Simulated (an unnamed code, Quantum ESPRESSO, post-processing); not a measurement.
# 1 layers of hexagonal BN between Cu(111) leads, 3.2 Å off each face: ballistic transmission, part 3 of 3

Wanted: the transmission near the Fermi level and the conductance of this junction: 1 layers of hexagonal BN between Cu(111) leads, 3.2 Å off each face.

Quantum ESPRESSO 7.5; plane-wave DFT, LDA, GBRV ultrasoft pseudopotentials; cross-check by the unnamed code with PAW datasets.

So far. Step 2 (Ground state): The run needed 23 iterations to bring the estimated error under 1e-07 Ry; the largest force on any atom, held or free, is 0.55 eV/Å. Step 3 (The open system): At no point does T exceed the number of channels.

### 4. Transmission with pwcond.x, with nz1 = 3

Level of this step: transmission by pwcond, lead and junction from one cell; plane-wave DFT, LDA, GBRV ultrasoft pseudopotentials (Quantum ESPRESSO).

A sensitivity test on the input.

Input file cond.w.in:

```
&inputcond
  outdir = './out'
  prefixt = 'scf'
  tran_file = 'cond.w.dat'
  bdl = 2.4494897430
  bds = 12.2844883123
  ikind = 1
  ewind = 4.0
  epsproj = 1e-05
  nz1 = 3
  energy0 = 0.4
  denergy = -0.4
/
19
  0.00000000 0.00000000 0.00694444
  0.00000000 0.08333333 0.04166667
  0.00000000 0.16666667 0.04166667
  0.00000000 0.25000000 0.04166667
  0.00000000 0.33333333 0.04166667
  0.00000000 0.41666667 0.04166667
  0.00000000 0.50000000 0.02083333
  0.08333333 0.16666667 0.04166667
  0.08333333 0.25000000 0.08333333
  0.08333333 0.33333333 0.08333333
  0.08333333 0.41666667 0.08333333
  0.08333333 0.50000000 0.08333333
  0.16666667 0.33333333 0.04166667
  0.16666667 0.41666667 0.08333333
  0.16666667 0.50000000 0.08333333
  0.16666667 0.58333333 0.04166667
  0.25000000 0.50000000 0.04166667
  0.25000000 0.58333333 0.08333333
  0.33333333 0.66666667 0.01388889
3
```

Launch:

```console
$ OMP_NUM_THREADS=1 mpirun -n 4 pwcond.x -in cond.w.in > cond.w.out
```

Numbers of over 12 decimals in the logs are rounded to 6 here.

Log:

```text
[banner, memory and clock lines left out]
Program PWCOND v.7.5 starts
[citation notice left out]

[...]
./out/scf.save/

     IMPORTANT: XC functional enforced from input :
     Exchange-correlation= PZ
                           (   1   1   0   0   0   0   0)
     Any further DFT definition will be discarded
     Please, verify this is what you really want

     Check: negative core charge=   -0.000001
     Reading collected, re-writing distributed wavefunctions

===== INPUT FILE containing all the regions =====

     GEOMETRY:

     lattice parameter (alat)  =       4.8639  a.u.
     the volume                =    1224.1749 (a.u.)^3
     the cross section         =      20.4881 (a.u.)^2
     l of the unit cell        =      12.2845 (alat)
     number of atoms/cell      =           15
     number of atomic types    =            3

     crystal axes: (cart. coord. in units of alat)
               a(1) = (  1.0000  0.0000  0.0000 )
               a(2) = (  0.5000  0.8660  0.0000 )
               a(3) = (  0.0000  0.0000 12.2845 )

   Cartesian axes

     site n.     atom                  positions (alat units)
          1        Cu     tau(  1)=(  0.0000  0.0000 12.2845  )
          2        Cu     tau(  2)=(  0.5000  0.2887  0.8165  )
          3        Cu     tau(  3)=(  1.0000  0.5774  1.6330  )
          4        Cu     tau(  4)=(  0.0000  0.0000  2.4495  )
          5        Cu     tau(  5)=(  0.5000  0.2887  3.2660  )
          6        Cu     tau(  6)=(  1.0000  0.5774  4.0825  )
          7        B      tau(  7)=(  1.0000  0.5774  5.3257  )
          8        N      tau(  8)=(  0.0000  0.0000  5.3257  )
          9        Cu     tau(  9)=(  1.0000  0.5774  6.5690  )
         10        Cu     tau( 10)=(  0.0000  0.0000  7.3855  )
         11        Cu     tau( 11)=(  0.5000  0.2887  8.2020  )
         12        Cu     tau( 12)=(  1.0000  0.5774  9.0185  )
         13        Cu     tau( 13)=(  0.0000  0.0000  9.8350  )
         14        Cu     tau( 14)=(  0.5000  0.2887 10.6515  )
         15        Cu     tau( 15)=(  1.0000  0.5774 11.4680  )

     nr1s                      =           20
     nr2s                      =           20
     nr3s                      =          243
     nr1sx                     =           20
     nr2sx                     =           20
     nr3sx                     =          243
     nr1                       =           24
     nr2                       =           24
     nr3                       =          270
     nr1x                      =           24
     nr2x                      =           24
     nr3x                      =          270

 _______________________________
  Radii of nonlocal spheres:

     type       ibeta     ang. mom.          radius (alat units)
       Cu         1         0                    0.3212
       Cu         2         0                    0.3212
       Cu         3         1                    0.3212
       Cu         4         1                    0.3212
       Cu         5         2                    0.3212
       Cu         6         2                    0.3212
       B          1         0                    0.2572
       B          2         0                    0.2572
       B          3         1                    0.2572
       B          4         1                    0.2572
       N          1         0                    0.2485
       N          2         0                    0.2485
       N          3         1                    0.2485
       N          4         1                    0.2485
----- General information -----

--- T calc. with identical leads (ikind=1) ---

     nrx                       =           20
     nry                       =           20
     nz1                       =            3

     energy0               =         4.0E-01
     denergy               =        -4.0E-01
     nenergy               =          3
     ecut2d                =         4.0E+01
     ewind                 =         4.0E+00
     epsproj               =         1.0E-05

     number of k_|| points=   19
                       cryst. coord.
        k(    1) = (   0.0000000   0.0000000), wk =   0.0069444
        k(    2) = (   0.0000000   0.0833333), wk =   0.0416667
[...]
k(   19) = (   0.3333333   0.6666667), wk =   0.0138889
----- Information about left/right lead -----

     nocros                   =           18
     noins                    =           36
     norb                     =           72
     norbf                    =          214
     nrz                      =           48

      iorb      type   ibeta   ang. mom.   m       position (alat)
        1        1       1        0        1   taunew(   1)=(  0.0000  0.0000  0.0000)
        2        1       2        0        1   taunew(   2)=(  0.0000  0.0000  0.0000)
[...]
72        1       6        2        5   taunew(  72)=(  0.0000  0.0000  2.4495)
    k slab    z(k)  z(k+1)     crossing(iorb=1,norb)
    1   0.0000 0.0510 0.0510   111111111111111111000000000000000000000000000000000000000000000000000000
    2   0.0510 0.1021 0.0510   111111111111111111000000000000000000000000000000000000000000000000000000
[...]
48   2.3985 2.4495 0.0510   000000000000000000000000000000000000000000000000000000111111111111111111
----- Information about scattering region -----

     noins                    =          178
     norb                     =          214
     norbf                    =          214
     nrz                      =          195

      iorb      type   ibeta   ang. mom.   m       position (alat)
        1        1       1        0        1   taunew(   1)=(  0.0000  0.0000 -0.0000)
        2        1       2        0        1   taunew(   2)=(  0.0000  0.0000 -0.0000)
[...]
214        1       6        2        5   taunew( 214)=(  0.0000  0.0000  9.8350)
 ngper, shell number =           61           9
 ngper, n2d =           61          55
---  E-Ef =    0.4000000  k =    0.0000000   0.0000000
---  ie =          1  ik =          1
 Nchannels of the left tip =            0
 Right moving states:
   k1(2pi/a)   k2(2pi/a)   E-Ef (eV)
 Left moving states:
   k1(2pi/a)   k2(2pi/a)   E-Ef (eV)

 to transmit
          E-Ef(ev), T =    0.4000000   0.0000000
---  E-Ef =    0.0000000  k =    0.0000000   0.0000000
---  ie =          2  ik =          1
 Nchannels of the left tip =            0
 Right moving states:
   k1(2pi/a)   k2(2pi/a)   E-Ef (eV)
 Left moving states:
   k1(2pi/a)   k2(2pi/a)   E-Ef (eV)

 to transmit
          E-Ef(ev), T =    0.0000000   0.0000000
---  E-Ef =   -0.4000000  k =    0.0000000   0.0000000
---  ie =          3  ik =          1
 Nchannels of the left tip =            0
 Right moving states:
   k1(2pi/a)   k2(2pi/a)   E-Ef (eV)
 Left moving states:
   k1(2pi/a)   k2(2pi/a)   E-Ef (eV)

 to transmit
          E-Ef(ev), T =   -0.4000000   0.0000000
 ngper, shell number =           61          35
 ngper, n2d =           61          60
[... further energies and points left out ...]
---  E-Ef =    0.4000000  k =    0.3333333   0.6666667
---  ie =          1  ik =         19
 Nchannels of the left tip =            0
 Right moving states:
   k1(2pi/a)   k2(2pi/a)   E-Ef (eV)
 Left moving states:
   k1(2pi/a)   k2(2pi/a)   E-Ef (eV)

 to transmit
          E-Ef(ev), T =    0.4000000   0.0000000
---  E-Ef =    0.0000000  k =    0.3333333   0.6666667
---  ie =          2  ik =         19
 Nchannels of the left tip =            0
 Right moving states:
   k1(2pi/a)   k2(2pi/a)   E-Ef (eV)
 Left moving states:
   k1(2pi/a)   k2(2pi/a)   E-Ef (eV)

 to transmit
          E-Ef(ev), T =    0.0000000   0.0000000
---  E-Ef =   -0.4000000  k =    0.3333333   0.6666667
---  ie =          3  ik =         19
 Nchannels of the left tip =            0
 Right moving states:
   k1(2pi/a)   k2(2pi/a)   E-Ef (eV)
 Left moving states:
   k1(2pi/a)   k2(2pi/a)   E-Ef (eV)

 to transmit
          E-Ef(ev), T =   -0.4000000   0.0000000
   T_tot     0.40000      0.81915E-01
   T_tot     0.00000      0.67598E-01
   T_tot    -0.40000      0.77910E-01

[...]
```

The changed values were drawn from a wide range, not chosen for quality; the comparison shows what they did here together.

Beside the run it was changed from:

```tsv
quantity	this run	unchanged run	difference
transmission at the Fermi level, one spin	0.03380	0.03391	-1.1e-4
lead channels at the Fermi level, one spin	0.6875	0.7708	-0.083
```

Over all energies T moves by up to 2.1e-4, at -0.4 eV.

The physical values in this table move by up to 11 %.

### 5. The same in the unnamed code

A second code with its own PAW datasets, on the same atoms.

Level of this step: plane-wave DFT, LDA, unnamed-code PAW (unnamed code).

Input file input.yaml:

```yaml
crystal:
  lattice:
    - [2.5738686835, 0.0, 0.0]
    - [1.2869343418, 2.2290356659, 0.0]
    - [0.0, 0.0, 31.6186597582]
  atoms:
    - { symbol: Cu, position: [0.0, 0.0, 0.0] }
    - { symbol: Cu, position: [0.333333333, 0.333333333, 0.0664656565] }
    - { symbol: Cu, position: [0.666666667, 0.666666667, 0.1329313131] }
    - { symbol: Cu, position: [0.0, 0.0, 0.1993969696] }
    - { symbol: Cu, position: [0.333333333, 0.333333333, 0.2658626262] }
    - { symbol: Cu, position: [0.666666667, 0.666666667, 0.3323282827] }
    - { symbol: B, position: [0.666666667, 0.666666667, 0.4335343435] }
    - { symbol: "N", position: [0.0, 0.0, 0.4335343435] }
    - { symbol: Cu, position: [0.666666667, 0.666666667, 0.5347404042] }
    - { symbol: Cu, position: [0.0, 0.0, 0.6012060607] }
    - { symbol: Cu, position: [0.333333333, 0.333333333, 0.6676717173] }
    - { symbol: Cu, position: [0.666666667, 0.666666667, 0.7341373738] }
    - { symbol: Cu, position: [0.0, 0.0, 0.8006030304] }
    - { symbol: Cu, position: [0.333333333, 0.333333333, 0.8670686869] }
    - { symbol: Cu, position: [0.666666667, 0.666666667, 0.9335343435] }
kpoints:
  mp_grid: { grid: [11, 11, 1] }
hamiltonian:
  xc: lda
scf:
  occupations: { method: fermi_dirac, width: 0.1 }
  convergence: { dr2_threshold: 1.0e-08 }
output:
  transmission: { leads: [[0, 3]], e_range: [-0.4, 0.4], de: 0.4, kmesh: [12, 12] }
  write_potential: true
  write_density: true
  volumetric_format: npy
```

Launch:

```console
$ dft run input.yaml --threads 4 --pin off --max-ram 8192MiB --backend cpu --events-out ev --progress --plain --runs-dir out
```

Log:

```text
Engine: dft, aarch64-unknown-linux-gnu
Pseudopotentials: kind: paw
Pseudopotential: Cu, paw, valence charge 19, recommended cutoff 420 eV (normal), Cu.paw
Pseudopotential: B, paw, valence charge 3, recommended cutoff 420 eV (normal), B.paw
Pseudopotential: N, paw, valence charge 5, recommended cutoff 420 eV (normal), N.paw
Functional definition: SPW92
  exchange = slater_x
  correlation = pw_c
Crystal: 15 atoms, lattice volume = 181.404 Å³
Basis set: ecut = 420 eV, 3639 PW (Γ)
Bands: 153, of which v1, the nominal top of the filled ones, is band 128 counted from 1 (127 counted from 0)
Symmetry: 6 space group operations
Space group: P3m1 (ITA 156), of the structure as read, at distance tolerance 5.7e-5 Å
k-points: 16 of 121 (time reversal used)
Non-local potential: Cu, projectors of the file, l = 0: 3, l = 1: 2, l = 2: 3, l = 3: 1
Non-local potential: B, projectors of the file, l = 0: 2, l = 1: 2, l = 2: 1
Non-local potential: N, projectors of the file, l = 0: 2, l = 1: 2, l = 2: 1
PAW form: soft (Blöchl's): semilocal exchange-correlation on the pseudo side does not see the compensation charge
PAW frozen core: Cu, regenerated for the run's functional, and the local potential with it (the file was generated under x = pbe(κ = 0.804, μ = 0.219515), c = pbe(β = 0.066725))
PAW frozen core: B, regenerated for the run's functional, and the local potential with it (the file was generated under x = pbe(κ = 0.804, μ = 0.219515), c = pbe(β = 0.066725))
PAW frozen core: N, regenerated for the run's functional, and the local potential with it (the file was generated under x = pbe(κ = 0.804, μ = 0.219515), c = pbe(β = 0.066725))
PAW one-centre angular grid: Cu, 590 points (default); XC on 64 Gauss nodes
PAW one-centre angular grid: B, 110 points (default); XC on 64 Gauss nodes
PAW one-centre angular grid: N, 110 points (default); XC on 64 Gauss nodes
Initial density: superposition of atomic densities (neutral atoms: chi_scale 0, normalization atom), corrected by the library's trained network
Initial wavefunctions: pseudopotential atomic-orbital guess
Functional: x = slater, c = lda
SCF iter   1: F=—  HF=-85748.810065 eV  |F-HF|=—  |Δ(HF+E_count)|=         —  Δρ=2.26e-2  dr2=6.39e-1  ethr=1.77e-3  ⟨swp⟩=4.9  Hψ=7544  notcnv=0  defer=158
preconditioner: auto → LDOS  [metal: Δε(μ)=0.052 eV  Ē_g=9.867 eV  σ=0.100 eV  W_gap=0.13  n_scr=70 (ndim 8)  ℏωp=33.9 eV  f_vac=0.048  D(μ)=3.88/eV (n_scr^D=18)  β→1.0]
SCF iter   2: F=—  HF=-85749.869683 eV  |F-HF|=—  |Δ(HF+E_count)|=    1.06e0  Δρ=6.62e-2  dr2=4.29e0  ethr=2.50e-4  ⟨swp⟩=2.4  Hψ=5066  notcnv=0  defer=206  recentre
SCF iter   3: F=—  HF=-85748.699802 eV  |F-HF|=—  |Δ(HF+E_count)|=    1.17e0  Δρ=4.50e-3  dr2=2.26e-2  ethr=2.50e-4  ⟨swp⟩=2.3  Hψ=4775  notcnv=0  defer=206
SCF iter   4: F=—  HF=-85748.696788 eV  |F-HF|=—  |Δ(HF+E_count)|=   3.01e-3  Δρ=2.83e-3  dr2=1.11e-2  ethr=8.87e-6  ⟨swp⟩=2.0  Hψ=3892  notcnv=0  defer=201
SCF iter   5: F=—  HF=-85748.695148 eV  |F-HF|=—  |Δ(HF+E_count)|=   1.64e-3  Δρ=5.55e-4  dr2=4.12e-4  ethr=4.35e-6  ⟨swp⟩=2.0  Hψ=3513  notcnv=0  defer=201
SCF iter   6: F=—  HF=-85748.695112 eV  |F-HF|=—  |Δ(HF+E_count)|=   3.59e-5  Δρ=2.24e-4  dr2=8.16e-5  ethr=1.61e-7  ⟨swp⟩=2.1  Hψ=2973  notcnv=0  defer=201
SCF iter   7: F=—  HF=-85748.695090 eV  |F-HF|=—  |Δ(HF+E_count)|=   2.18e-5  Δρ=1.40e-4  dr2=3.64e-5  ethr=3.20e-8  ⟨swp⟩=2.0  Hψ=3453  notcnv=0  defer=201
SCF iter   8: F=—  HF=-85748.695107 eV  |F-HF|=—  |Δ(HF+E_count)|=   1.64e-5  Δρ=2.05e-5  dr2=1.93e-6  ethr=1.43e-8  ⟨swp⟩=2.1  Hψ=2900  notcnv=0  defer=201
SCF iter   9: F=—  HF=-85748.695144 eV  |F-HF|=—  |Δ(HF+E_count)|=   3.77e-5  Δρ=1.46e-5  dr2=3.50e-7  ethr=7.57e-10  ⟨swp⟩=2.4  Hψ=3252  notcnv=0  defer=201
SCF iter  10: F=—  HF=-85748.695144 eV  |F-HF|=—  |Δ(HF+E_count)|=   3.67e-8  Δρ=6.78e-6  dr2=5.37e-8  ethr=1.37e-10  ⟨swp⟩=2.0  Hψ=3340  notcnv=0  defer=201
SCF iter  11: F=-85748.695144 eV  HF=-85748.695144 eV  |F-HF|=1.83e-9  |Δ(HF+E_count)|=   8.31e-9  Δρ=1.59e-6  dr2=3.36e-9  ethr=3.92e-12  ⟨swp⟩=9.2  Hψ=9240  notcnv=0
SCF 1 converged in 11 iterations: F = -85748.695144 eV  dr2 = 3.36e-9
  greatest PAW one-centre occupation: 1.000 electrons in one spin orbital (limit 2), on the Cu atom at site 8 (counted from 0), in its partial waves of l = 0
transmission: 76 of 760 steps passed
transmission: 152 of 760 steps passed
[...]
transmission: 760 of 760 steps passed
SCF converged after 11 iterations
Free energy (F): -85748.695144 eV
Harris-Foulkes:  -85748.695144 eV  (|F-HF|=1.83e-9)
Internal energy: -85748.572734 eV  (E = F + TS)
E sigma→0 (E₀):  -85748.633939 eV
Entropy (-TS):   -0.122411 eV (-8.161 meV/atom)
Fermi energy:    14.249043 eV
--- Per-component energies (eV) ---
  E_band       = -5186.259647
  E_kinetic    = 4080.122045
  E_local      = -112864.901726  (includes V_loc(G=0)·N_el)
  E_nonlocal   = 5188.897772
  E_hartree    = 52965.341900
  E_xc         = -1243.425959
  E_vxc        = -1608.024523  (∫ρ·V_xc dr)
  E_paw        = -20910.031050  (= ΣΔE_a)
  E_vpaw       = -5913.046330  (= ΣTr[D̂ρ^β])
  E_aug_tail   = 0.002383  (compensation charges beyond the density's cutoff)
  E_ewald      = -12970.549558
  E_core_change = 5.971459  (= ΣΔE_core)
  E_smearing   = -0.122411  (= −TS)
  E_closure    = -0.000000  (closes the sum)
  Σ components = -85748.695144   (vs F -85748.695144, Δ=0.00e0)
--- Band table (eV; the first three rows and the last of 16) ---
  k-point 0: bands = [... 124 lower, 12.4902, 12.4902, 12.5643, 12.5643, 12.6265, 12.6265, 12.6311, 12.6311, ... 21 higher]
  k-point 1: bands = [... 124 lower, 12.4048, 12.4952, 12.5702, 12.5990, 12.6299, 12.6356, 12.8471, 13.1299, ... 21 higher]
  k-point 2: bands = [... 124 lower, 12.5247, 12.5824, 12.6387, 12.6470, 12.7193, 13.0621, 13.5236, 13.9973, ... 21 higher]
  k-point 15: bands = [... 124 lower, 16.6482, 16.6511, 16.7318, 16.8574, 17.0268, 17.2479, 17.4874, 17.7686, ... 21 higher]
--- Transmission ---
  basis      : 55 plane waves across, 40 finite elements along
  points     : 19, standing for a mesh of 12 x 12
  energies   : 3 from -0.400000 to 0.400000 eV about the Fermi level, 0.400000 eV apart; the leads are filled to 0.000000 eV, and channels, transmission and decay are at 0.000000 eV
  crystal 0  : Cu3, at the sites [0, 3], period 6.3047 Å, over 27.32 Å; its Hamiltonian steps by up to 26.8 meV: too much for a lead, lay more layers or, if its atoms are ordered, name the step of that order
    offset         : up to 0.0000 Å between an atom of the period and one for which it stands
    channels       : 7.708333e-1 a spin
    conductance    : none, the energies end too early or step too widely for 300 K: set another output.transmission.e_range or a lower de, or, where they end at an eighth of basis.ecutwfc, a higher one
    slowest decay  : 0.0009 /Å at (0.5000, 0.2500)
  junction   : crystal 0 to crystal 0, -1.75 to 23.57 Å
    transmission   : 3.384232e-2 a spin
    conductance    : none, the energies end too early or step too widely for 300 K: set another output.transmission.e_range or a lower de, or, where they end at an eighth of basis.ecutwfc, a higher one
```

Wall time 20 s (4 threads); peak memory 0.97 GiB.

Read from the output:

```
free energy                                  : -85748.6951 eV
energy at zero smearing                      : -85748.6339 eV
smearing term TS                             : 0.1224 eV
Fermi energy                                 : 14.25 eV
symmetry operations                          : 6
transmission at the Fermi level, one spin    : 0.03384
step of the lead's Hamiltonian over a period : 26.8 meV
```

Per spin; mean over the k mesh across the current. Transmission, zone mean against energy, zero at the Fermi level:

```tsv
energy (eV)	transmission, zone mean
-0.400	0.0387
0.000	0.0338
0.400	0.0407
```

Per spin; mean over the k mesh across the current. Open channels, zone mean against energy, zero at the Fermi level:

```tsv
energy (eV)	open channels, zone mean
-0.400	0.812
0.000	0.771
0.400	0.812
```

The unnamed code finds T = 0.0338 against pwcond's 0.0339.

### 6. All levels side by side

All levels:

```tsv
step	T at the Fermi level (per spin)	conductance (G0)	r.m.s. T(E) from the first	CPU time of the step (s)	peak memory (GiB)
unnamed code	0.03384	-	0	76.29	0.967
pwcond	0.03391	0.03391	1.44e-4	-	-
pwcond, changed setting	0.0338	0.0338	1.96e-4	-	-
```

Per spin; mean over the k mesh across the current. The transmission, zone mean by energy, zero at the Fermi level:

```tsv
energy (eV)	unnamed code	pwcond	pwcond, changed setting
-0.400	0.0387	0.0387	0.0390
0.000	0.0338	0.0339	0.0338
0.400	0.0407	0.0409	0.0410
```

### 7. The arithmetic

The Landauer sum over the mesh, Σ w T = 0.0417 × 0.176 + 0.0833 × 0.08 + 0.0417 × 0.137 + … = 0.03391.

G = 0.0339 × 77.48 µS = 2.63 µS a cell. Times the area of 5.737 Å², the resistance-area product is A/G = 21.8 fΩ m², the leads' contact resistance included.

Free electrons at 1 an atom (3 atoms in 36.2 Å³) have k_F = 1.349 1/Å and offer A k_F²/4π = 0.83 channels per spin; the lead has 0.77 on this mesh.

### 8. Summary of results

| Item | Value |
| --- | --- |
| conductance from T at the Fermi level, a cell (G₀ = 2e²/h) | 0.0339 G₀ |
| conductance per area | 45.8 S/μm² |
| lead channels per spin | 0.77 |
| the same conductance by the unnamed code | 0.0338 G₀ |

**Reading.** The junction conducts 0.0339 G₀ a cell at the Fermi level (LDA, GBRV ultrasoft). At the Fermi level the junction passes 4.4 % of what the leads offer. At the Fermi level pwcond and the unnamed code differ by 0.20 %, a close match. The unnamed code finds a step of 27 meV across the lead's period inside the junction cell: the lead is too short to be bulk-like, which bears on both codes. Points with over 2.5 times the mean carry 38 % of T, so the mean leans on few points, and the mesh was not tested. Over -0.4 to 0.4 eV, T lies between 0.034 and 0.041 per spin. The geometry is as built, not relaxed, and the leads are short. A semilocal barrier gap is too small, so real barriers mostly pass less.

[Logs are printed without paths, hosts, clocks, repeated set-up lines and the standing remarks that a program may print on its own settings, such as how far it seeks lower states.]

[Hosts, paths, dates, database ids (printed as entryN), source tags and the programs' standing remarks are cut or masked in the printed files.]

[Maps of the electrostatic potential energy from the unnamed code leave out the sawtooth potential of an applied field or a dipole correction, so their vacuum need not be flat; planar profiles and work functions include it.]
